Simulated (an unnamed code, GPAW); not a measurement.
# Cutoff, mesh and smearing for 1T-CrTe2 monolayer, part 2 of 3

How do cutoff, mesh, smearing and the dipole layer change the work function of 1T-CrTe2 monolayer?

GPAW 26.7.0 and the unnamed code; unnamed-code plane waves; layer without images along its normal, relaxation of atoms and in-plane cell (the session's first sound run).

So far. Step 2 (Relaxation): The relaxation lowered the energy of the cell by 0.0545 eV.

## 3. Plane waves, PBE

With the geometry fixed, the planar mean of the potential gives the vacuum level on each side.

This step: GPAW, PAW setups; slab in vacuum (GPAW 26.7.0).

The cell differs from the one that the last finished run ended in (c 30.111 → 19.322 Å).

Input file run.py:

```python
import json
import numpy as np
from ase import Atoms
from gpaw import GPAW, PW

slab = Atoms(
    ['Te', 'Cr', 'Te'],
    positions=[
        [1.84820, 1.06706, 8.00000],
        [-0.00000, -0.00000, 9.66107],
        [-0.00000, 2.13412, 11.32214]],
    cell=[[3.69641, 0.0, -0.0], [-1.8482, 3.20118, 0.0], [-0.0, 0.0, 19.3221]],
    pbc=[True, True, False],
    magmoms=[0.0, 3.0, 0.0])

slab.calc = GPAW(mode=PW(400), xc='PBE', kpts={'size': (9, 9, 1), 'gamma': True},
                 occupations={'name': 'fermi-dirac', 'width': 0.05}, nbands='140%',
                 convergence={'density': 1e-05}, maxiter=200,
                 poissonsolver={'dipolelayer': 'xy'},
                 symmetry={'tolerance': 1e-3}, txt='slab.txt')
result = {}
energy = slab.get_potential_energy()
fermi = slab.calc.get_fermi_level()
v = slab.calc.get_electrostatic_potential().mean((0, 1)) - fermi
n = slab.calc.get_pseudo_density().mean((0, 1))
L = slab.cell[2, 2]
z = np.arange(len(v)) * L / len(v)
low, high = slab.positions[:, 2].min(), slab.positions[:, 2].max()
below, above = np.interp([low - 5.8, high + 5.8], z, v)
slopes = [np.interp(x, z, np.gradient(v, z)) for x in (low - 5.8, high + 5.8)]
eps = np.array([[slab.calc.get_eigenvalues(k, s) for k in range(len(slab.calc.get_ibz_k_points()))]
                for s in range(slab.calc.get_number_of_spins())]) - fermi
top, bottom = eps[eps < 0].max(), eps[eps > 0].min()
dipole = slab.get_dipole_moment()[2]
print(f'energy {energy:.4f} eV, Fermi level {fermi:.4f} eV, dipole {dipole:.5f} e A')
print(f'potential 5.8 A off the faces, from the Fermi level: lower {below:.4f} eV, upper {above:.4f} eV')
print(f'slope of the potential there: lower {slopes[0]:.5f}, upper {slopes[1]:.5f} eV/A')
print(f'nearest levels on the mesh: {top:.4f} and {bottom:.4f} eV')
print('magnetic moment', round(slab.get_magnetic_moment(), 3))
result.update(energy=energy, fermi=fermi, dipole=dipole, below=below, above=above, slopes=slopes, edges=[top, bottom],
              z=z.tolist(), v=v.tolist(), n=n.tolist(), positions=slab.positions.tolist(),
              forces=slab.get_forces(apply_constraint=False).tolist(), moments=slab.get_magnetic_moments().tolist())
json.dump(result, open('result.json', 'w'))
```

Launch:

```console
> OMP_NUM_THREADS=1 OPENBLAS_NUM_THREADS=1 python run.py
```

The log of the run:

```text
energy -16.3160 eV, Fermi level -1.2801 eV, dipole 0.00003 e A
potential 5.8 A off the faces, from the Fermi level: lower 5.1637 eV, upper 5.1570 eV
slope of the potential there: lower 0.00005, upper -0.00005 eV/A
nearest levels on the mesh: -0.0381 and 0.0076 eV
magnetic moment 2.503
```

Numbers from this step:

| Property | Result |
| --- | --- |
| dipole along the normal | 2.77e-5 e·Å |
| levels nearest the Fermi level on the mesh | -0.03809, 0.007568 eV from the Fermi level |
| upper work function | 5.157 eV |
| lower work function | 5.164 eV |
| site moments | -0.1294, 2.614, -0.1294 μB |
| sum of the site moments | 2.355 μB |

Table of electrostatic potential energy of an electron (without an applied field's), less the Fermi level, planar mean by z:

```
z (Å)  electrostatic potential energy of an electron (without an applied field's), less the Fermi level, planar mean (eV)
  0.0                                                                                                                5.16
  0.5                                                                                                                5.16
  1.0                                                                                                                5.16
  1.5                                                                                                                5.16
  2.0                                                                                                                5.16
  2.5                                                                                                                5.16
  3.0                                                                                                                5.16
  3.5                                                                                                                5.16
  4.0                                                                                                                5.16
  4.5                                                                                                                5.16
  5.0                                                                                                                5.15
  5.5                                                                                                                5.11
  6.0                                                                                                                4.93
  6.5                                                                                                                4.22
  7.0                                                                                                                1.46
  7.5                                                                                                               -7.64
  8.0                                                                                                               -18.2
  8.5                                                                                                               -8.81
  9.0                                                                                                               -3.53
  9.5                                                                                                               -8.70
 10.0                                                                                                               -6.56
 10.5                                                                                                               -3.85
 11.0                                                                                                               -13.3
 11.5                                                                                                               -16.3
 12.0                                                                                                               -3.35
 12.5                                                                                                                2.87
 13.0                                                                                                                4.59
 13.5                                                                                                                5.02
 14.0                                                                                                                5.12
 14.5                                                                                                                5.15
 15.0                                                                                                                5.15
 15.5                                                                                                                5.16
 16.0                                                                                                                5.16
 16.5                                                                                                                5.16
 17.0                                                                                                                5.16
 17.5                                                                                                                5.16
 18.0                                                                                                                5.16
 18.5                                                                                                                5.16
 19.0                                                                                                                5.16
```

The pseudo valence density, planar mean oscillates, so the rows of the table below give means over windows of 1.07 Å about each position, cut where the curve ends. Its maxima inside the range that stand out by 2 % of the span (Å: e/Å³): 7.5: 0.274, 8.6: 0.335, 9.7: 0.434, 10.7: 0.335, 11.8: 0.274. Its minima: 7.9: 0.102, 9.0: 0.302, 10.3: 0.302, 11.4: 0.102.

Pseudo valence density, planar mean against z; means over each step:

```
z (Å)  pseudo valence density, planar mean (e/Å³)
 3.74                                      2.8e-5
 4.81                                      5.3e-4
 5.88                                      0.0106
 6.95                                       0.140
 8.02                                       0.209
 9.09                                       0.339
10.16                                       0.344
11.23                                       0.213
12.30                                       0.152
13.37                                      0.0128
14.44                                      6.5e-4
15.51                                      3.4e-5
```

Site moment by atom:

```
atom  site moment (μB)
 Te1             -0.13
 Cr2              2.61
 Te3             -0.13
```

The potential is flat to 5.0e-5 eV/Å where it is read, so the vacuum is wide enough. The geometry is the other program's minimum; here the largest force on a free atom is 0.0062 eV/Å.

## 4. Cutoff 200

The cutoff limits how sharply the smooth valence waves can vary, which tells mostly near the atoms.

run.py: that of step 3 with these lines changed.

```diff
@@ -15,3 +15,3 @@
 
-slab.calc = GPAW(mode=PW(400), xc='PBE', kpts={'size': (9, 9, 1), 'gamma': True},
+slab.calc = GPAW(mode=PW(200), xc='PBE', kpts={'size': (9, 9, 1), 'gamma': True},
                  occupations={'name': 'fermi-dirac', 'width': 0.05}, nbands='140%',
```

The log of the run:

```text
energy -15.7566 eV, Fermi level -1.2786 eV, dipole 0.00003 e A
potential 5.8 A off the faces, from the Fermi level: lower 5.1673 eV, upper 5.1606 eV
slope of the potential there: lower -0.00080, upper 0.00080 eV/A
nearest levels on the mesh: -0.0332 and 0.0087 eV
magnetic moment 2.51
```

The run finished. A setting was moved off its sound value on purpose, so it serves as a test and not as the result.

The fault put into the input: a cutoff under that of the base run: the energy of the cell lies 0.56 eV from the base value (ecut = 200).

Side by side:

```
                    quantity  this run  sound run  difference
    upper work function (eV)    5.1606     5.1570     0.00362
    lower work function (eV)    5.1673     5.1637     0.00363
sum of the site moments (μB)    2.3617     2.3548     0.00690
```

## 5. Cutoff 300

The cutoff limits how sharply the smooth valence waves can vary, which tells mostly near the atoms.

run.py: that of step 4 with these lines changed.

```diff
@@ -15,3 +15,3 @@
 
-slab.calc = GPAW(mode=PW(200), xc='PBE', kpts={'size': (9, 9, 1), 'gamma': True},
+slab.calc = GPAW(mode=PW(300), xc='PBE', kpts={'size': (9, 9, 1), 'gamma': True},
                  occupations={'name': 'fermi-dirac', 'width': 0.05}, nbands='140%',
```

The log of the run:

```text
energy -16.1640 eV, Fermi level -1.2714 eV, dipole 0.00003 e A
potential 5.8 A off the faces, from the Fermi level: lower 5.1557 eV, upper 5.1490 eV
slope of the potential there: lower -0.00002, upper 0.00002 eV/A
nearest levels on the mesh: -0.0451 and 0.0102 eV
magnetic moment 2.494
```

The run finished. A setting was moved off its sound value on purpose, so it serves as a test and not as the result.

The fault put into the input: a cutoff under that of the base run: the energy of the cell lies 0.15 eV from the base value (ecut = 300).

The two runs compared:

```
                    quantity  this run  sound run  difference
    upper work function (eV)    5.1490     5.1570    -0.00801
    lower work function (eV)    5.1557     5.1637    -0.00801
sum of the site moments (μB)    2.3367     2.3548     -0.0181
```

## 6. Cutoff 700: ecut = 700

The cutoff limits how sharply the smooth valence waves can vary, which tells mostly near the atoms.

run.py: that of step 5 with these lines changed.

```diff
@@ -15,3 +15,3 @@
 
-slab.calc = GPAW(mode=PW(300), xc='PBE', kpts={'size': (9, 9, 1), 'gamma': True},
+slab.calc = GPAW(mode=PW(700), xc='PBE', kpts={'size': (9, 9, 1), 'gamma': True},
                  occupations={'name': 'fermi-dirac', 'width': 0.05}, nbands='140%',
```

The log of the run:

```text
energy -16.3875 eV, Fermi level -1.2824 eV, dipole 0.00003 e A
potential 5.8 A off the faces, from the Fermi level: lower 5.1654 eV, upper 5.1587 eV
slope of the potential there: lower 0.00006, upper -0.00006 eV/A
nearest levels on the mesh: -0.0367 and 0.0071 eV
magnetic moment 2.505
```

Numbers from this step:

```
levels nearest the Fermi level on the mesh : -0.03669, 0.007124 eV from the Fermi level
upper work function                        : 5.159 eV
lower work function                        : 5.165 eV
site moments                               : -0.1293, 2.618, -0.1293 μB
sum of the site moments                    : 2.359 μB
```

Table of electrostatic potential energy of an electron (without an applied field's), less the Fermi level, planar mean by z:

z (Å), electrostatic potential energy of an electron (without an applied field's), less the Fermi level, planar mean (eV) and a bar from the least value:
```
        0        5.2 ##############################
        1        5.2 ##############################
        2        5.2 ##############################
        3        5.2 ##############################
        4        5.2 ##############################
        5        5.2 ##############################
        6        4.9 ##############################
        7        1.5 #########################
        8      -18.3 
        9       -3.5 ###################
       10       -6.5 ###############
       11      -13.3 ######
       12       -3.3 ###################
       13        4.6 #############################
       14        5.1 ##############################
       15        5.2 ##############################
       16        5.2 ##############################
       17        5.2 ##############################
       18        5.2 ##############################
       19        5.2 ##############################
```

The pseudo valence density, planar mean oscillates, so the rows of the table below give means over windows of 1.13 Å about each position, cut where the curve ends. Its maxima inside the range that stand out by 2 % of the span (Å: e/Å³): 7.4: 0.268, 8.5: 0.333, 9.7: 0.434, 10.8: 0.333, 11.9: 0.268. Its minima: 8.1: 0.107, 9.0: 0.302, 10.3: 0.302, 11.3: 0.107.

Table of pseudo valence density, planar mean by z; means over each step:

```
z (Å)  pseudo valence density, planar mean (e/Å³)
 2.82                                      2.3e-6
 3.95                                      5.1e-5
 5.08                                     0.00116
 6.21                                      0.0266
 7.34                                       0.191
 8.47                                       0.256
 9.60                                       0.365
10.73                                       0.276
11.86                                       0.193
12.99                                      0.0358
14.12                                     0.00159
15.25                                      6.9e-5
16.38                                      3.2e-6
```

The upper face's work function is 5.159 eV, against 5.157 eV in the first plane-wave PBE run at this geometry.

## 7. K mesh 3×3

The mesh in the plane samples the bands: a metal's Fermi level needs it dense, and band edges must lie on it.

run.py: that of step 6 with these lines changed.

```diff
@@ -15,3 +15,3 @@
 
-slab.calc = GPAW(mode=PW(700), xc='PBE', kpts={'size': (9, 9, 1), 'gamma': True},
+slab.calc = GPAW(mode=PW(400), xc='PBE', kpts={'size': (3, 3, 1), 'gamma': True},
                  occupations={'name': 'fermi-dirac', 'width': 0.05}, nbands='140%',
```

The log of the run:

```text
energy -16.3734 eV, Fermi level -1.0456 eV, dipole 0.00003 e A
potential 5.8 A off the faces, from the Fermi level: lower 4.9367 eV, upper 4.9301 eV
slope of the potential there: lower 0.00005, upper -0.00005 eV/A
nearest levels on the mesh: -0.3630 and 0.0802 eV
magnetic moment 2.444
```

The run finished with changed settings (kpts = [3, 3]); it serves as a test.

Side by side:

```
                    quantity  this run  sound run  difference
    upper work function (eV)    4.9301     5.1570      -0.227
    lower work function (eV)    4.9367     5.1637      -0.227
sum of the site moments (μB)    2.3225     2.3548     -0.0323
```

One result that differs is the upper work function, 4.93 eV against 5.16 eV.

## 8. K mesh 5×5

The mesh in the plane samples the bands: a metal's Fermi level needs it dense, and band edges must lie on it.

run.py: that of step 7 with these lines changed.

```diff
@@ -15,3 +15,3 @@
 
-slab.calc = GPAW(mode=PW(400), xc='PBE', kpts={'size': (3, 3, 1), 'gamma': True},
+slab.calc = GPAW(mode=PW(400), xc='PBE', kpts={'size': (5, 5, 1), 'gamma': True},
                  occupations={'name': 'fermi-dirac', 'width': 0.05}, nbands='140%',
```

The log of the run:

```text
energy -16.3079 eV, Fermi level -1.2185 eV, dipole 0.00003 e A
potential 5.8 A off the faces, from the Fermi level: lower 5.1021 eV, upper 5.0954 eV
slope of the potential there: lower 0.00005, upper -0.00005 eV/A
nearest levels on the mesh: -0.1659 and 0.0330 eV
magnetic moment 2.622
```

The run finished with changed settings (kpts = [5, 5]); it serves as a test.

The two runs compared:

```
                    quantity  this run  sound run  difference
    upper work function (eV)    5.0954     5.1570     -0.0616
    lower work function (eV)    5.1021     5.1637     -0.0616
sum of the site moments (μB)    2.4240     2.3548      0.0692
```

One result that differs is the upper work function, 5.10 eV against 5.16 eV.

## 9. K mesh 14×14: kpts = [14, 14]

The mesh in the plane samples the bands: a metal's Fermi level needs it dense, and band edges must lie on it.

run.py: that of step 8 with these lines changed.

```diff
@@ -15,3 +15,3 @@
 
-slab.calc = GPAW(mode=PW(400), xc='PBE', kpts={'size': (5, 5, 1), 'gamma': True},
+slab.calc = GPAW(mode=PW(400), xc='PBE', kpts={'size': (14, 14, 1), 'gamma': True},
                  occupations={'name': 'fermi-dirac', 'width': 0.05}, nbands='140%',
```

The log of the run:

```text
energy -16.3217 eV, Fermi level -1.2886 eV, dipole 0.00003 e A
potential 5.8 A off the faces, from the Fermi level: lower 5.1697 eV, upper 5.1630 eV
slope of the potential there: lower 0.00005, upper -0.00005 eV/A
nearest levels on the mesh: -0.0001 and 0.0575 eV
magnetic moment 2.448
```

This step gave:

| Item | Value |
| --- | --- |
| dipole along the normal | 2.79e-5 e·Å |
| levels nearest the Fermi level on the mesh | -7.59e-5, 0.05752 eV from the Fermi level |
| upper work function | 5.163 eV |
| lower work function | 5.170 eV |
| site moments | -0.1386, 2.601, -0.1386 μB |
| sum of the site moments | 2.324 μB |

Electrostatic potential energy of an electron (without an applied field's), less the Fermi level, planar mean against z:

z (Å), electrostatic potential energy of an electron (without an applied field's), less the Fermi level, planar mean (eV) and a bar from the least value:
```
        0        5.2 ##############################
        1        5.2 ##############################
        2        5.2 ##############################
        3        5.2 ##############################
        4        5.2 ##############################
        5        5.2 ##############################
        6        4.9 ##############################
        7        1.5 #########################
        8      -18.2 
        9       -3.5 ###################
       10       -6.5 ###############
       11      -13.3 ######
       12       -3.3 ###################
       13        4.6 #############################
       14        5.1 ##############################
       15        5.2 ##############################
       16        5.2 ##############################
       17        5.2 ##############################
       18        5.2 ##############################
       19        5.2 ##############################
```

The upper face's work function is 5.163 eV, against 5.157 eV in the first plane-wave PBE run at this geometry.

(Part 2 of 3 ends here.)

[Logs are printed without paths, hosts, clocks, repeated set-up lines and the standing remarks that a program may print on its own settings, such as how far it seeks lower states.]

[Hosts, paths, dates, database ids (printed as entryN), source tags and the programs' standing remarks are cut or masked in the printed files.]
